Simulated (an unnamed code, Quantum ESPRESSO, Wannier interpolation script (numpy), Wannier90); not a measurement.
**1 ML V on Ir(111), fcc site, 1 substrate layers: anisotropy of the anomalous Hall effect**

Aim: see how the Hall vector of 1 ML V on Ir(111), fcc site, 1 substrate layers follows the direction of the moments.

Method: PBE, plane waves, spinors with spin–orbit coupling; Wannier interpolation on the unnamed code's states.

## (1) Starting point

The cell holds 2 atoms: 1 Ir and 1 V. Its edges and angles: a = 2.709 Å, b = 2.709 Å, c = 16.194 Å, α = 90.0°, β = 90.0°, γ = 120.0°. pseudomorphic film on a typed substrate lattice, hard-sphere layer spacings, unrelaxed, 14 A of vacuum. Vacuum lies along c.

 

## (2) Self-consistent run, the unnamed code

Anomalous and spin Hall currents need spin–orbit coupling here, so the states are spinors from the start. The run fixes the density and the energy scale for the windows of the Wannier step. With the coupling on, the direction of the moments lowers the symmetry and decides which components may be finite. A path through the zone is solved too, as a test for the model.

Starting order: parallel moments, majority spin along (0.00, 0.00, 1.00).

File input.yaml:

```yaml
crystal:
  lattice:
    - [2.709068, 0.0, 0.0]
    - [-1.354534, 2.346121, 0.0]
    - [0.0, 0.0, 16.19412]
  atoms:
    - { symbol: Ir, position: [0.0, 0.0, 0.432256], spin: 1.0, spin_axis: [0.0, 0.0, 1.0] }
    - { symbol: V, position: [0.666667, 0.333333, 0.567744], spin: 1.5, spin_axis: [0.0, 0.0, 1.0] }
kpoints:
  mp_grid: { grid: [9, 9, 1] }
  band_path:
    path:
      - [0.0, 0.0, 0.0]
      - [0.5000000566, -7.55e-08, 0.0]
      - [0.3333333711, 0.3333332201, 0.0]
      - [0.0, 0.0, 0.0]
    npoints: 15
scf:
  occupations: { method: fermi_dirac, width: 0.05 }
  n_extra_bands: 24
  max_iter: 120
hamiltonian:
  xc: pbe
  pseudopotentials: { kind: nc_fr }
magnetization:
  noncollinear: true
  spin_orbit: true
basis:
  ecutwfc: 910.0
output:
  write_bands: true
  eigenvalues: true
checkpoint:
  write: ck
```

On the command line:

```bash
dft run input.yaml --threads 2 --pin off --max-ram 6144MiB --backend cpu --events-out ev --progress --plain --runs-dir out
```

Numbers of over 12 decimals in the logs are rounded to 6 here.

The log of the run:

```text
[...]
k-point 0: bands = [... 26 lower, 1.3223, 1.7514, 1.9210, 1.9339, 2.2326, 2.3325, 2.5899, 2.7978, ... 20 higher]
  k-point 1: bands = [... 26 lower, 0.8684, 1.2073, 1.6595, 1.9182, 2.0916, 2.2047, 2.6210, 2.9186, ... 20 higher]
  k-point 2: bands = [... 26 lower, 1.1455, 1.2334, 1.6166, 1.8160, 1.9678, 2.1666, 2.5670, 2.9344, ... 20 higher]
  k-point 18: bands = [... 26 lower, 1.5144, 1.6065, 2.5020, 2.5609, 2.8665, 3.3192, 3.4762, 3.6560, ... 20 higher]
[key lines of the parts left out:]
SCF converged after 24 iterations
Magnetization: |M| = 1.1947 μB,  M = (+0.0000, +0.0000, +1.1947) μB
Free energy (F): -5145.904201 eV
Fermi energy:    2.459240 eV
```

The job ended after 1.8 min (2 threads of Arm Neoverse V2, shared host; peak memory 1.1 GiB).

Numbers from this step:

```yaml
fermi_energy: 2.459 eV
magnetization: 1.195 μB
```

The run ends ferromagnetic; some typed moments changed sign, turned or fell under 0.15 μB.

The cutoff lies under the one recommended for these potentials, to save time; total energies need not be converged at it.

## (3) Overlaps and projections

The dense sums are done on a tight-binding model made from this coarse mesh. The frozen window covers the Fermi energy, where the model has to be best; the outer window reaches high to give the trial orbitals states to project on.

Trial orbitals: Ir 6s, Ir 6p, Ir 5d, V 4s, V 4p and V 3d (36 spinor functions). The windows are counted from the Fermi energy of the run before: outer to 38.0 eV above it, frozen to 3.0 eV.

input.yaml, the sections that differ from step 2:

```yaml
kpoints:
  mp_grid: { grid: [9, 9, 1] }
checkpoint:
  read: ck
  post_process_only: true
output:
  wannier:
    kmesh: [6, 6, 1]
    projections:
      - { species: Ir, l: s, shell: 6 }
      - { species: Ir, l: p, shell: 6 }
      - { species: Ir, l: d, shell: 5 }
      - { species: V, l: s, shell: 4 }
      - { species: V, l: p, shell: 4 }
      - { species: V, l: d, shell: 3 }
    seedname: w
    disentanglement:
      window: [-5.98, 40.46]
      frozen_window: [-5.98, 5.46]
      conv_tol: 1.0e-07
      mix: 1.0
    minimise: true
    conv_tol: 1.0e-05
    max_iter: 1500
    write_tb: true
    ahc: { kmesh: [18, 18, 1], sigma_tolerance_s_per_cm: 50.0 }
# crystal, scf, hamiltonian, magnetization, basis: as in step 2
```

The log of the run:

```text
[...]
Ir: the file doesn't list 6p, so it is added from the neutral free atom
V: the file doesn't list 4p, so it is added from the neutral free atom
[...]
Crystal: 2 atoms, lattice volume = 102.927 Å³
Basis set: ecut = 910 eV, 6487 PW (Γ)
Bands: 54, of which v1, the nominal top of the filled ones, is band 30 counted from 1 (29 counted from 0)
Symmetry: 3 space group operations + 3 with time reversal
[...]
WARN: <dir> 146 periodic images of 146 elements of H(R) lie 4.88e-4 to 1.95e-3 Å beyond their element's nearest image, near the 9.77e-4 Å window within which an element is shared among its images; whether they share it moves the interpolated H(k) by 1.6e-2 eV (Frobenius norm, root mean square over the Brillouin zone); at the model's own mesh points H(k) does not change
[key lines of the parts left out:]
Magnetization: |M| = 1.1947 μB,  M = (+0.0000, -0.0000, +1.1947) μB
Free energy (F): -5145.904201 eV
Fermi energy:    2.459240 eV
```

It took 7.3 min on 2 threads; peak memory 2.4 GiB; 15 min of CPU time.

Read from the output:

```yaml
gauge_invariant_spread: 29.51 Å²
total_spread: 34.13 Å²
line_searches_of_the_spread: 83
subspace_iterations: 367
mean_miss_of_frozen_states_between_mesh_points: 0.008142 eV
```

## (4) Interpolation on dense meshes

The Berry curvature peaks sharply where spin–orbit coupling splits states near the Fermi energy, so the sum is repeated on finer meshes, and a temperature smooths the occupation step.

A script picks the subspace from the projections, lowers the spread by a short descent, and takes spin and orbital operators from the orthonormalised projections. Pairs of states closer than 0.02 eV are damped in the spin and orbital sums (the key broadening serves the optics alone). Meshes are rounded to multiples of the Wannier mesh, and the results are averaged over the point group, which imposes its zeros and equalities. The tops of the windows are set anew from the energies on the Wannier mesh. The cell holds 16.2 Å along the normal, vacuum included. Logs give S/cm of that cell; tables and results give the sheet's conductance, and components with a current or field along the normal have no meaning. The axis is that of the majority spin, which the programs print as a positive magnetization.

File berry.in:

```
seed = w
model = projections
fermi_energy = 2.45924
temperature = 100
threads = 2
electrons = 14
moments = -0.000 -0.000 -0.066  0.000 0.000 0.899
meshes = 54 54 1  114 114 1  168 168 1
reduce_mesh = true
outer_window = -5.98 40.43
frozen_window = -5.98 5.46
subspace_iterations = 15
spread_steps = 150
start = atomic
broadening = 0.2
plane = -0.5 -0.5 -0.0  1 0 0  0 1 0
plane_points = 61
node_window = 0.2
node_mesh = 14
tight_binding_limit = true
bands_file = bands.tsv
path = 0 0 0  0.50000006 -7.55e-08 0  0.33333337 0.33333322 0  0 0 0
check_window = 1.5
```

On the command line:

```bash
python berry.py berry.in
```

The log of the run:

```text
Wannier interpolation of Berry-phase quantities

 bands 163, functions 36, k-points 36 (6 6 1), neighbours 8
 states in the outer window: 121 to 146; frozen: 20 to 26
 subspace: Omega_I = 30.9522 A^2 after 15 iterations; least singular value of the projections 5.98e-02; spread descent 150 steps; share on the trial orbitals 0.9622
 total spread 39.8203 A^2
   n      centre (A)                     spread (A^2)
   1   -0.0173   -0.0367    7.1384     0.8824
   2   -0.0724    0.5936    7.3485     1.2253
   3   -0.1680   -0.2881    6.0295     1.2772
   4   -0.1729    0.3382    6.1259     1.2949
   5    0.4117    0.0285    6.5596     1.2374
   6    0.4311    0.0329    6.5438     1.2469
[...]
sums are averaged over 6 operations of the point group (3 with time reversal)
 Fermi level of the model for 14 electrons at 100 K: 2.4459 eV (-13 meV from the typed one)

 bands on the path within 1.5 eV of the Fermi level: miss against the run's own, r.m.s. 5.2 meV, largest 28 meV (866 levels)
 model ready after 15 s

 anomalous Hall conductivity at the Fermi level (S/cm)
   mesh            T = 0: yz          zx          xy    |  T: yz          zx          xy       seconds   points summed
   54   54    1          0.0         0.0      -393.7  |         0.0         0.0      -279.8       3.5      2916
  114  114    1          0.0         0.0      -532.9  |         0.0         0.0      -314.0       3.0      2520
  168  168    1          0.0         0.0       -13.3  |         0.0         0.0       -23.0       6.1      5220
 mesh 54 54 1: spin Hall z:xy x:yz y:zx    -106.8      10.0     -28.4; orbital    1660.1      17.9     710.5; Nernst   0.000   0.000   0.521
 mesh 114 114 1: spin Hall z:xy x:yz y:zx    -111.9      20.6     -10.2; orbital    1698.2      18.3     513.7; Nernst   0.000   0.000  -1.326
 mesh 168 168 1: spin Hall z:xy x:yz y:zx     -69.8      21.5       3.1; orbital    1737.0      19.2     333.9; Nernst   0.000   0.000   0.534
 without the off-diagonal position elements, mesh 114 114 1, at T:         0.0         0.0      -317.0
 largest part removed by the averaging on the shifted mesh 54 54 1 (noise of model and mesh): ahc 58, shc 446, ohc 425

 at the Fermi level, T = 100 K: states below 14.000, density of states 2.146 /eV a cell
 anomalous Nernst conductivity yz zx xy (A/(m K)):     0.000     0.000     0.534
 plasma energies xx yy zz (eV):    3.019    3.019    0.000
 spin moment of the model (muB):    0.000    0.000    1.220
 orbital moment about the atoms (muB):   0.0000   0.0000  -0.0422
 spin Hall conductivity ((hbar/e) S/cm); rows current, columns field
   x       212.4        0.0        0.0
             0.0     -212.4       21.5
             0.0       -3.1        0.0
   y         0.0     -212.4      -21.5
          -212.4        0.0        0.0
             3.1        0.0        0.0
   z         0.0      -69.8        0.0
            69.8        0.0        0.0
             0.0        0.0        0.0
 orbital (atom-centred) Hall conductivity ((hbar/e) S/cm); rows current, columns field
   x       232.2        0.0        0.0
             0.0     -232.2       19.2
             0.0     -333.9        0.0
   y         0.0     -232.2      -19.2
          -232.2        0.0        0.0
           333.9        0.0        0.0
   z         0.0     1737.0        0.0
         -1737.0        0.0        0.0
             0.0        0.0        0.0
 Berry curvature dipole D_ab:   0.0000  -0.1987   0.0000   0.1987   0.0000   0.0000   0.0000   0.0000   0.0000

[...]
curvature map on 61 x 61 points: largest |Omega| x y z (A^2)       94.0      109.3     1071.3

 touching points of neighbouring bands within 0.2 eV: 0 found (0 s; the search isn't exhaustive)
    k (fractional)              lower band  E-EF (eV)  Chern number

 done after 33 s
```

Elapsed: 33 s, on 2 threads; peak memory 0.61 GiB; 49 s of CPU time.

The model follows the run's bands within 1.5 eV of the Fermi energy to 5.2 meV r.m.s. and 28 meV at worst, inside the 50 and 400 meV that were set as limits.

On the meshes from coarse to fine the Hall conductance at 100 K reads -1.170, -1.312 and -0.096 e²/h. The value is small, and the last step changes it by about 1.

On the meshes from coarse to fine the spin Hall component z:xy at 100 K reads -0.446, -0.468 and -0.292 (hbar/e) e²/h. The last step changes it by about 60 %, so the sum is not converged.

T = 100 K, mesh [168, 168, 1]. Table of anomalous Hall conductivity, xy by shift of the Fermi energy, zero at the neutral filling:

shift of the Fermi energy (eV), anomalous Hall conductivity, xy (e²/h) and a bar from the least value:
```
    -1.50      -1.63 ##########
    -1.35      -1.29 ############
    -1.20       1.88 ###########################
    -1.05      -0.38 ################
    -0.95       0.14 ###################
    -0.80       0.67 #####################
    -0.65      -0.69 ###############
    -0.50       2.57 ##############################
    -0.35       1.74 ##########################
    -0.20       1.68 ##########################
    -0.05       0.53 ####################
     0.00      -0.10 #################
     0.05       0.20 ###################
     0.20       0.09 ##################
     0.35       0.19 ###################
     0.50       0.05 ##################
     0.65      -1.19 ############
     0.80      -0.41 ################
     0.95      -1.17 ############
     1.05      -1.39 ###########
     1.20      -2.87 ####
     1.35      -1.88 #########
     1.50      -3.77
```

T = 100 K, mesh [168, 168, 1]. Table of spin Hall conductivity, z:xy by shift of the Fermi energy, zero at the neutral filling:

```
shift of the Fermi energy (eV)  spin Hall conductivity, z:xy ((hbar/e) e²/h)
                         -1.50                                         0.339
                         -1.35                                        -0.044
                         -1.20                                        -0.304
                         -1.05                                        -0.683
                         -0.95                                        -0.122
                         -0.80                                         0.533
                         -0.65                                         0.838
                         -0.50                                        -0.472
                         -0.35                                         0.333
                         -0.20                                         0.338
                         -0.05                                          0.01
                          0.00                                        -0.292
                          0.05                                        -0.498
                          0.20                                        -0.772
                          0.35                                        -0.621
                          0.50                                        -0.413
                          0.65                                          0.26
                          0.80                                         0.238
                          0.95                                         0.274
                          1.05                                         0.506
                          1.20                                          1.44
                          1.35                                         0.401
                          1.50                                        -0.152
```

## (5) Self-consistent run, the unnamed code

The moments are set along another axis, and the chain is run anew.

Starting order: parallel moments, majority spin along (1.00, 0.00, 0.00).

input.yaml, the sections that differ from step 3:

```yaml
crystal:
  lattice:
    - [2.709068, 0.0, 0.0]
    - [-1.354534, 2.346121, 0.0]
    - [0.0, 0.0, 16.19412]
  atoms:
    - { symbol: Ir, position: [0.0, 0.0, 0.432256], spin: 1.0, spin_axis: [1.0, 0.0, 0.0] }
    - { symbol: V, position: [0.666667, 0.333333, 0.567744], spin: 1.5, spin_axis: [1.0, 0.0, 0.0] }
kpoints:
  mp_grid: { grid: [9, 9, 1] }
  band_path:
    path:
      - [0.0, 0.0, 0.0]
      - [0.5000000566, -7.55e-08, 0.0]
      - [0.3333333711, 0.3333332201, 0.0]
      - [0.0, 0.0, 0.0]
    npoints: 15
output:
  write_bands: true
  eigenvalues: true
checkpoint:
  write: ck
# scf, hamiltonian, magnetization, basis: as in step 3
```

On the command line:

```bash
dft run input.yaml --threads 2 --pin off --max-ram 6144MiB --backend cpu --events-out ev --progress --plain --runs-dir out
```

The log of the run:

```text
[...]
Crystal: 2 atoms, lattice volume = 102.927 Å³
Basis set: ecut = 910 eV, 6487 PW (Γ)
Bands: 54, of which v1, the nominal top of the filled ones, is band 30 counted from 1 (29 counted from 0)
Symmetry: 2 space group operations
[...]
k-points: 45 of 81
Projection manifold: j_resolved (fully-relativistic pseudo-atomic orbitals)
[...]
k-point 0: bands = [... 26 lower, 1.3233, 1.7838, 1.7908, 2.1587, 2.1595, 2.2316, 2.5899, 2.9266, ... 20 higher]
  k-point 1: bands = [... 26 lower, 0.8183, 1.3358, 1.6594, 1.8948, 2.1040, 2.2220, 2.6149, 2.9308, ... 20 higher]
  k-point 2: bands = [... 26 lower, 1.1332, 1.2817, 1.6376, 1.7864, 1.9567, 2.1893, 2.5666, 2.9229, ... 20 higher]
  k-point 44: bands = [... 26 lower, 1.0773, 1.6387, 1.8209, 2.6654, 3.1116, 3.4548, 3.7464, 3.9055, ... 20 higher]
[key lines of the parts left out:]
SCF converged after 26 iterations
Magnetization: |M| = 1.2015 μB,  M = (+1.2015, +0.0000, -0.0000) μB
Free energy (F): -5145.903174 eV
Fermi energy:    2.455503 eV
```

Run time: 3.6 min. Hardware: 2 threads; peak memory 1.4 GiB; 7.3 min of CPU time.

Read from the output:

| Quantity | Value |
| --- | --- |
| Fermi energy | 2.456 eV |
| magnetization | 1.201 μB |

The run ends ferromagnetic; some typed moments changed sign, turned or fell under 0.15 μB.

[end of part 1 of 2]

[Logs and program files are shortened in this print: banners, set-up blocks, solver, clock and traceback lines can be left out without a mark of their own.]

[Logs are printed without paths, hosts, clocks, repeated set-up lines and the standing remarks that a program may print on its own settings, such as how far it seeks lower states.]

[Hosts, paths, dates, database ids (printed as entryN), source tags and the programs' standing remarks are cut or masked in the printed files.]

[Where a cell is said to come from a database of computed structures, the database is the Materials Project.]

[Lattice constants of own cells that a recipe calls measured were typed without a cited source.]

[This study's Quantum ESPRESSO runs used version 7.5.]
